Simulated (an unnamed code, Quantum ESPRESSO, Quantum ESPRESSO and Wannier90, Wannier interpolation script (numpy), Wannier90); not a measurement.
# 2H SnSSe monolayer: intrinsic spin Hall effect

Wanted: a Wannier model of 2H SnSSe monolayer with spin–orbit coupling and its spin Hall conductivity.

Program: Quantum ESPRESSO and Wannier90. Level of theory: PBE, plane waves, spinors with spin–orbit coupling; Wannier interpolation. Results are calculated unless marked as measured.

This is a report of a sequence of runs, with most program output left out.

## Step 1: The starting structure

The cell holds 3 atoms: 1 Sn, 1 S and 1 Se. Cell: a = 3.204 Å, b = 3.204 Å, c = 16.250 Å, α = 90.0°, β = 90.0°, γ = 120.0°. own sheet built from covalent radii, 13 A of vacuum; start for a relaxation. Vacuum lies along c.

Structure file:

```cif
data_structure
_symmetry_space_group_name_H-M 'P 1'
_symmetry_Int_Tables_number 1
_cell_length_a 3.2041
_cell_length_b 3.2041
_cell_length_c 16.2500
_cell_angle_alpha 90.000
_cell_angle_beta 90.000
_cell_angle_gamma 120.000
_cell_volume 144.48
loop_
_atom_site_label
_atom_site_type_symbol
_atom_site_fract_x
_atom_site_fract_y
_atom_site_fract_z
_atom_site_occupancy
Sn1 Sn 0.00000 0.00000 0.50457 1
S2 S 0.33333 0.66667 0.59781 1
Se3 Se 0.33333 0.66667 0.39762 1
```

 

## Step 2: Coarse relaxation

The built sheet is only a guess, so atoms and in-plane cell are relaxed first, cheaply: no spin–orbit coupling and a coarse mesh. The height of the cell is held.

input.yaml reads:

```yaml
crystal:
  lattice:
    - [3.20411, 0.0, 0.0]
    - [-1.602055, 2.774841, 0.0]
    - [0.0, 0.0, 16.25]
  atoms:
    - { symbol: Sn, position: [0.0, 0.0, 0.50456922] }
    - { symbol: S, position: [0.33333333, 0.66666667, 0.59781025] }
    - { symbol: Se, position: [0.33333333, 0.66666667, 0.39762053] }
kpoints:
  mp_grid: { grid: [6, 6, 1] }
scf:
  occupations: { method: fermi_dirac, width: 0.05 }
  max_iter: 100
hamiltonian:
  xc: pbe
relax:
  adjacent_minimum: "off"
  f_tol: 0.05
  max_steps: 40
  cell: { fix: [c, alpha, beta] }
```

Command:

```sh
$ dft run input.yaml --threads 4 --pin off --max-ram 10240MiB --backend cpu --events-out ev --progress --plain --runs-dir out
```

Run time: 5.6 s. Hardware: 4 threads of Arm Neoverse V2, shared host; peak memory 0.46 GiB.

Relaxation path:

```csv
step,energy less that of the first step (eV),largest force component (eV/Å),pressure (GPa),volume (Å³)
1,0.0000,3.2720,15.32,144.48
2,-1.4461,0.4554,5.29,158.90
3,-1.9266,0.7649,2.89,174.01
4,-2.1222,0.4240,0.59,189.24
5,-2.1352,0.1480,0.04,192.22
6,-2.1360,0.0073,0.00,192.49
7*,-2.1517,0.0090,0.09,192.49
8,-2.1520,0.0130,0.01,193.41
9*,-2.1520,0.0130,0.01,193.41
```

Relaxation steps marked * repeat the geometry before them on a plane-wave basis chosen anew for their cell, so energy and pressure can jump there.

Forces are held to the 6 operations that the run works with; a distortion that breaks them can't arise in this run.

```csv
cell as run,before,after,change
a (Å),3.204,3.707,+15.7 %
b (Å),3.204,3.707,+15.7 %
```

The atoms that moved most (Å, along periodic axes as changes of fractional coordinates times the final cell, across vacuum about the mean position):

```csv
atom,dx,dy,dz,length
S2,0.000,0.000,0.053,0.053
Se3,0.000,0.000,-0.034,0.034
Sn1,0.000,0.000,-0.019,0.019
```

The relaxed structure:

```cif
data_structure
_symmetry_space_group_name_H-M 'P 1'
_symmetry_Int_Tables_number 1
_cell_length_a 3.7072
_cell_length_b 3.7072
_cell_length_c 16.2500
_cell_angle_alpha 90.000
_cell_angle_beta 90.000
_cell_angle_gamma 120.000
_cell_volume 193.41
loop_
_atom_site_label
_atom_site_type_symbol
_atom_site_fract_x
_atom_site_fract_y
_atom_site_fract_z
_atom_site_occupancy
Sn1 Sn 0.00000 0.00000 0.50338 1
S2 S 0.33333 0.66667 0.60108 1
Se3 Se 0.33333 0.66667 0.39554 1
```

## Step 3: Relaxation

A finer mesh and a tighter force limit finish the relaxation; a new start also renews the basis for the changed cell.

input.yaml reads:

```yaml
crystal:
  lattice:
    - [3.707249428, 0.0, 0.0]
    - [-1.853624714, 3.2105721828, 0.0]
    - [0.0, 0.0, 16.25]
  atoms:
    - { symbol: Sn, position: [0.0, 0.0, 0.5033783182] }
    - { symbol: S, position: [0.3333333333, 0.6666666667, 0.6010795997] }
    - { symbol: Se, position: [0.3333333333, 0.6666666667, 0.3955420821] }
kpoints:
  mp_grid: { grid: [7, 7, 1] }
scf:
  occupations: { method: fermi_dirac, width: 0.05 }
  max_iter: 100
hamiltonian:
  xc: pbe
relax:
  adjacent_minimum: "off"
  f_tol: 0.01
  max_steps: 60
  cell: { fix: [c, alpha, beta] }
```

It took 2.9 s on 4 threads; peak memory 0.46 GiB.

Little changed from the start: no atom moved by 0.005 Å and no cell edge by 0.1 %.

The relaxations use PAW potentials, the runs below norm-conserving ones.

## Step 4: The state with spin–orbit coupling

A spin Hall current needs spin–orbit coupling here, so the states are spinors from the start. The run fixes the density and the energy scale for the windows of the Wannier step.

scf.in reads:

```
&control
  calculation = 'scf', prefix = 'w', outdir = './tmp', pseudo_dir = './pseudo'
/
&system
  ibrav = 0, nat = 3, ntyp = 3
  ecutwfc = 73
  occupations = 'smearing', smearing = 'fd', degauss = 0.003675
  nbnd = 47
  noncolin = .true., lspinorb = .true.
/
&electrons
  conv_thr = 1e-09, mixing_beta = 0.4, mixing_mode = 'plain', electron_maxstep = 100
/
CELL_PARAMETERS angstrom
 3.70683792 -0.00000000 0.00000000
 -1.85341896 3.21021580 0.00000000
 0.00000000 0.00000000 16.25000000
ATOMIC_SPECIES
 Sn 1.0 Sn.upf
 S 1.0 S.upf
 Se 1.0 Se.upf
ATOMIC_POSITIONS crystal
 Sn -0.00000000 -0.00000000 0.50328484
 S 0.33333333 0.66666667 0.60111577
 Se 0.33333333 0.66666667 0.39559939
K_POINTS automatic
 7 7 1 0 0 0
```

Command:

```sh
$ OMP_NUM_THREADS=1 mpirun -n 4 pw.x -nk 4 -in scf.in > scf.out
```

Read from the output:

```
Fermi energy : -0.365 eV
```

The run, held to time reversal, converged; its Fermi energy lies at -0.36 eV on this program's zero.

## Step 5: States along a path

A path that lies mostly off the mesh serves as the test of the interpolation.

bands.in reads:

```
&control
  calculation = 'bands', prefix = 'w', outdir = './tmp', pseudo_dir = './pseudo', verbosity = 'low'
/
&system
  ibrav = 0, nat = 3, ntyp = 3
  ecutwfc = 73
  occupations = 'smearing', smearing = 'fd', degauss = 0.003675
  nbnd = 47
  noncolin = .true., lspinorb = .true.
/
&electrons
  conv_thr = 1e-09, mixing_beta = 0.4, mixing_mode = 'plain', electron_maxstep = 100, diago_full_acc = .true.
/
CELL_PARAMETERS angstrom
 3.70683792 -0.00000000 0.00000000
 -1.85341896 3.21021580 0.00000000
 0.00000000 0.00000000 16.25000000
ATOMIC_SPECIES
 Sn 1.0 Sn.upf
 S 1.0 S.upf
 Se 1.0 Se.upf
ATOMIC_POSITIONS crystal
 Sn -0.00000000 -0.00000000 0.50328484
 S 0.33333333 0.66666667 0.60111577
 Se 0.33333333 0.66666667 0.39559939
K_POINTS crystal_b
4
 0.00000000 0.00000000 0.00000000 10
 0.50000000 -0.00000000 0.00000000 10
 0.33333333 0.33333333 0.00000000 10
 0.00000000 0.00000000 0.00000000 10
```

Command:

```sh
$ OMP_NUM_THREADS=1 mpirun -n 4 pw.x -nk 4 -in bands.in > bands.out
```

## Step 6: Non-self-consistent run

This interface needs every point of a uniform mesh, without symmetry, and many empty states for the outer window.

nscf.in reads:

```
&control
  calculation = 'nscf', prefix = 'w', outdir = './tmp', pseudo_dir = './pseudo', verbosity = 'low'
/
&system
  ibrav = 0, nat = 3, ntyp = 3
  ecutwfc = 73
  occupations = 'smearing', smearing = 'fd', degauss = 0.003675
  nbnd = 101
  noncolin = .true., lspinorb = .true.
  nosym = .true., noinv = .true.
/
&electrons
  conv_thr = 1e-09, mixing_beta = 0.4, mixing_mode = 'plain', electron_maxstep = 100, diago_full_acc = .true.
/
CELL_PARAMETERS angstrom
 3.70683792 -0.00000000 0.00000000
 -1.85341896 3.21021580 0.00000000
 0.00000000 0.00000000 16.25000000
ATOMIC_SPECIES
 Sn 1.0 Sn.upf
 S 1.0 S.upf
 Se 1.0 Se.upf
ATOMIC_POSITIONS crystal
 Sn -0.00000000 -0.00000000 0.50328484
 S 0.33333333 0.66666667 0.60111577
 Se 0.33333333 0.66666667 0.39559939
K_POINTS crystal
16
 0.0000000000 0.0000000000 0.0000000000 0.06250000
 0.0000000000 0.2500000000 0.0000000000 0.06250000
 0.0000000000 0.5000000000 0.0000000000 0.06250000
 ... (the rest of the uniform mesh)
```

Command:

```sh
$ OMP_NUM_THREADS=1 mpirun -n 4 pw.x -nk 4 -in nscf.in > nscf.out
```

## Step 7: Overlaps, projections and spin matrices

Overlaps between neighbouring points give spreads and the position operator; the spin matrices serve the spin current.

pw2wan.in reads:

```
&inputpp
  outdir = './tmp', prefix = 'w', seedname = 'w'
  write_mmn = .true., write_amn = .true., write_spn = .true., spn_formatted = .true.
/
```

Command:

```sh
$ OMP_NUM_THREADS=1 mpirun -n 4 pw2wannier90.x -in pw2wan.in > pw2wannier90.out
```

## Step 8: Wannier90

The subspace is chosen for smoothness across the zone with the frozen states kept; with no localisation steps the functions are the projections of the trial orbitals on that subspace.

w.win reads:

```
num_wann = 24
num_bands = 81
exclude_bands = 1-20
dis_win_max = 17.29
dis_froz_max = 2.76
dis_num_iter = 100
dis_conv_tol = 1e-7
dis_mix_ratio = 0.8
num_iter = 0
conv_tol = 1e-6
conv_window = 4
num_print_cycles = 50
guiding_centres = true
spinors = true
spn_formatted = true
write_u_matrices = true
begin projections
f=-0.000000,-0.000000,0.503285:s;p
f=0.333333,0.666667,0.601116:s;p
f=0.333333,0.666667,0.395599:s;p
end projections
begin unit_cell_cart
ang
 3.70683792 -0.00000000 0.00000000
 -1.85341896 3.21021580 0.00000000
 0.00000000 0.00000000 16.25000000
end unit_cell_cart
begin atoms_frac
Sn -0.00000000 -0.00000000 0.50328484
S 0.33333333 0.66666667 0.60111577
Se 0.33333333 0.66666667 0.39559939
end atoms_frac
mp_grid = 4 4 1
begin kpoints
 0.0000000000 0.0000000000 0.0000000000
 0.0000000000 0.2500000000 0.0000000000
 0.0000000000 0.5000000000 0.0000000000
 ... (the rest of the uniform mesh)
end kpoints
```

Command:

```sh
$ OMP_NUM_THREADS=1 mpirun -n 4 wannier90.x w > wannier90.out
```

Numbers from this step:

- gauge-invariant spread: 27.57 Å²
- diagonal spread: 0.07865 Å²
- off-diagonal spread: 14.25 Å²
- total spread: 41.90 Å²

## Step 9: Check of the interpolation

Before any sum the model is held against the path.

w.win reads:

```
(the same file with)
geninterp = true
```

Command:

```sh
$ OMP_NUM_THREADS=1 postw90.x w > geninterp.out
```

Wannier model against the run's bands. Electronic bands along the path, in eV, zero at the Fermi level; # counts the bands kept:

```csv
point,#7,#8,#9,#10,#11,#12,#13,#14
Γ,-0.36,-0.36,-0.08,-0.08,0.37,0.37,4.11,4.11
halfway,-1.37,-1.30,-0.67,-0.66,0.95,1.00,2.87,2.91
M,-1.04,-1.04,-0.79,-0.79,-0.02,-0.02,2.14,2.14
halfway,-1.93,-1.85,-0.74,-0.71,0.45,0.55,2.50,2.57
K,-2.74,-2.62,-0.66,-0.65,0.71,0.83,2.17,2.26
halfway,-1.34,-1.25,-1.04,-1.01,1.23,1.34,3.33,3.42
Γ,-0.36,-0.36,-0.08,-0.08,0.37,0.37,4.11,4.11
```

The same for DFT:

```csv
point,#7,#8,#9,#10,#11,#12,#13,#14
Γ,-0.36,-0.36,-0.08,-0.08,0.37,0.37,3.47,3.47
M,-1.04,-1.04,-0.79,-0.79,-0.02,-0.02,2.14,2.14
K,-2.70,-2.58,-0.65,-0.64,0.73,0.84,2.23,2.32
Γ,-0.36,-0.36,-0.08,-0.08,0.37,0.37,3.47,3.47
```

Numbers from this step:

| Item | Value |
| --- | --- |
| miss along the path near the Fermi energy, r.m.s. | 0.011 eV |
| miss along the path near the Fermi energy, largest | 0.0336 eV |

## Step 10: Berry-phase sums

The spin Berry curvature peaks sharply where spin–orbit coupling splits states near the Fermi energy, so the sum is repeated on finer meshes, and a temperature smooths the occupation step.

A script takes Wannier90's subspace and gauge as they are, with no iterations of its own, and reads the exact spin matrices. Pairs of states closer than 0.02 eV are damped in the spin and orbital sums (the key broadening serves the optics alone). Meshes are rounded to multiples of the Wannier mesh, and the results are averaged over the point group, which imposes its zeros and equalities. The cell holds 16.2 Å along the normal, vacuum included. Logs give S/cm of that cell; tables and results give the sheet's conductance, and components with a current or field along the normal have no meaning.

berry.in reads:

```
seed = w
model = wannier90
reduce_mesh = true
fermi_energy = -0.31658
temperature = 100
threads = 4
meshes = 52 52 1  108 108 1  164 164 1
outer_window = -14.64 17.29
frozen_window = -14.64 2.76
broadening = 0.2
plane = -0.5 -0.5 -0.0  1 0 0  0 1 0
plane_points = 61
```

Command:

```sh
$ python berry.py berry.in
```

Elapsed: 3.4 s, on 4 threads; peak memory 0.12 GiB; 8 s of CPU time.

The coarse mesh showed a gap, so the Fermi energy was left as typed; on the dense mesh the bands cross it and the electron count is off, so these sums are not taken as properties.

Numbers from this step:

```yaml
least_singular_value_of_the_projections: 0.5121
miss_along_the_path_near_the_fermi_energy_r_m_s: 0.011 eV
miss_along_the_path_near_the_fermi_energy_largest: 0.0336 eV
```

## Step 11: Spin Hall conductivity by postw90

postw90 gives one component by its own formula, as a check of size and sign.

w.win reads:

```
(the same file with)
berry = true
berry_task = shc
shc_method = qiao
berry_kmesh = 48 48 1
shc_alpha = 1
shc_beta = 2
shc_gamma = 3
kubo_adpt_smr = false
kubo_smr_fixed_en_width = 0.02
fermi_energy_min = -1.3166
fermi_energy_max = 0.6834
fermi_energy_step = 0.1
```

Command:

```sh
$ OMP_NUM_THREADS=1 mpirun -n 4 postw90.x w > shc.out
```

T = 0 K, mesh [48, 48, 1]. The spin Hall conductivity, z:xy by shift of the Fermi energy, zero at the Fermi energy typed for the model:

```csv
shift of the Fermi energy (eV),"spin Hall conductivity, z:xy ((hbar/e) e²/h)"
-1.000,0.853
-0.900,1.11
-0.800,1.29
-0.700,0.909
-0.600,0.59
-0.500,0.541
-0.400,0.516
-0.300,0.838
-0.200,0.891
-0.100,0.035
0.000,0.095
0.100,0.38
0.200,0.261
0.300,0.121
0.400,-0.236
0.500,-0.072
0.600,0.084
0.700,0.305
0.800,0.253
0.900,-0.189
1.000,-0.099
```

The scan is centred on the Fermi energy typed for the model. At zero temperature and on this coarse mesh it is a rough check.

## Step 12: Outcome

```
Hall conductivities : none obtained
```

**Reading.** No Hall value is taken from this chain: the electron count at the typed Fermi energy is off, as told above.

[Logs and program files are shortened in this print: banners, set-up blocks, solver, clock and traceback lines can be left out without a mark of their own.]

[Logs are printed without paths, hosts, clocks, repeated set-up lines and the standing remarks that a program may print on its own settings, such as how far it seeks lower states.]

[Hosts, paths, dates, database ids (printed as entryN), source tags and the programs' standing remarks are cut or masked in the printed files.]

[Where a cell is said to come from a database of computed structures, the database is the Materials Project.]

[Lattice constants of own cells that a recipe calls measured were typed without a cited source.]

[This study's Quantum ESPRESSO runs used version 7.5.]
